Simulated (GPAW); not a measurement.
Consider AlN (wurtzite (GaN)1-x(AlN)x, x = 1, P6_3mc).

```xyz
16
Lattice="6.2240 0.0000 0.0000 0.0000 5.3901 0.0000 0.0000 0.0000 4.9820" Properties=species:S:1:pos:R:3 pbc="T T T"
Al    0.0000    5.3899    0.0045
N     0.0000    1.7957    0.5928
Al    0.0000    1.7967    2.4954
N     0.0000    5.3901    3.0842
Al    1.5560    2.6949    0.0045
N     1.5561    4.4907    0.5928
Al    1.5560    4.4918    2.4954
N     1.5561    2.6951    3.0842
Al    3.1120    5.3900    0.0045
N     3.1120    1.7957    0.5928
Al    3.1120    1.7967    2.4954
N     3.1120    5.3901    3.0842
Al    4.6680    2.6949    0.0045
N     4.6679    4.4907    0.5928
Al    4.6680    4.4918    2.4954
N     4.6679    2.6951    3.0842
```

Absorber: atom 2, with 3 Al at 1.89 Å and 1 Al at 1.90 Å (tetrahedral). Method: GPAW, LDA, excited-electron core hole (neutral cell), 16-atom cell with 5.0 Å between holes, 4×4×5 k points, dipole transitions, Gaussian full width 0.9 eV up to 4 eV, rising linearly to 3.5 eV at 25 eV.

**Question.** Where do the maxima of the N K edge fall?

Main maxima up to 23 eV above the zero (height): 2.3 eV (1.95), 4.8 eV (2.31), 7.1 eV (2.05), 10.9 eV (0.68) and 20.8 eV (1.14). A K edge sees empty p states on the absorber. The total-energy difference is 403.58 eV. One term is added: -7.76 eV, since the hole is spin-paired here and a spin-polarised one costs that much less in the free atom (computed apart). The photon energy is then 395.82 eV. The functional leaves an error in such absolute values: in the free atom LDA prices this hole 3.5 eV below PBE (computed apart), and PBE is itself good to a few eV.

The N K spectrum (energy from the bottom of the conduction band, which holds the excited electron; intensity scaled to a mean of 1 over the first 20 eV; polarised curves are means over the symmetry-equivalent atoms):

```tsv
E (eV)	isotropic	ε ⊥ c	ε ∥ c
-2.00	0.00	0.00	0.00
-1.25	0.00	0.00	0.00
-0.50	0.00	0.00	0.00
0.25	0.02	0.02	0.02
1.00	0.30	0.28	0.33
1.75	1.40	1.34	1.52
2.50	1.88	1.84	1.98
3.25	1.41	1.38	1.46
4.00	1.56	1.78	1.13
4.75	2.30	2.55	1.79
5.50	1.84	1.82	1.87
6.25	1.63	1.49	1.92
7.00	2.05	1.80	2.56
7.75	1.60	1.48	1.84
8.50	0.92	0.98	0.80
9.25	0.61	0.75	0.34
10.00	0.61	0.73	0.35
10.75	0.68	0.75	0.55
11.50	0.63	0.60	0.68
12.25	0.48	0.42	0.60
13.00	0.38	0.33	0.47
13.75	0.40	0.39	0.44
14.50	0.47	0.47	0.47
15.25	0.49	0.48	0.51
16.00	0.52	0.49	0.59
16.75	0.64	0.60	0.73
17.50	0.82	0.80	0.87
18.25	0.97	0.99	0.95
19.00	1.06	1.11	0.97
19.75	1.11	1.17	0.98
20.50	1.14	1.21	1.00
21.25	1.13	1.19	1.02
22.00	1.07	1.09	1.02
22.75	0.94	0.92	0.98
23.50	0.80	0.75	0.91
```

The holes are only 5.0 Å apart, so the shape is probably not converged with cell size; no larger cell was run here. The mesh is coarse (0.29 Å⁻¹ between points), so small maxima may be mesh ripples. Lifetime broadening is put in by hand, and intensities beyond about 20 eV depend on it and on the partial waves.

Wall times of the underlying runs (GPAW, LDA, AlN, 16 atoms, cutoff 500 eV), all on 4 MPI ranks of Arm Neoverse V1, shared host:

| run | k-mesh | spectrum's k-mesh | empty bands | core hole | wall time |
| --- | --- | --- | --- | --- | --- |
| SCF | 4×5×5 | – | – | – | 44 s |
| core-level spectrum | 3×3×3 | 4×4×5 | 87 | XCH | 1.8 min |

[Banner, clock and machine lines of the logs are left out without a mark of their own.]

[Logs are printed without paths, hosts, clocks, repeated set-up lines and the standing remarks that a program may print on its own settings, such as how far it seeks lower states.]

[Hosts, paths, dates, database ids (printed as entryN), source tags and the programs' standing remarks are cut or masked in the printed files.]

[Lists of maxima count a maximum above −3 eV only where it reaches 4 % of the highest in the window and stands out from its surroundings by 2 % of it (1.5 % where it reaches 55 %); shoulders and weaker maxima are passed over, and of the rest the first, up to two pre-edge ones and the few strongest are named.]
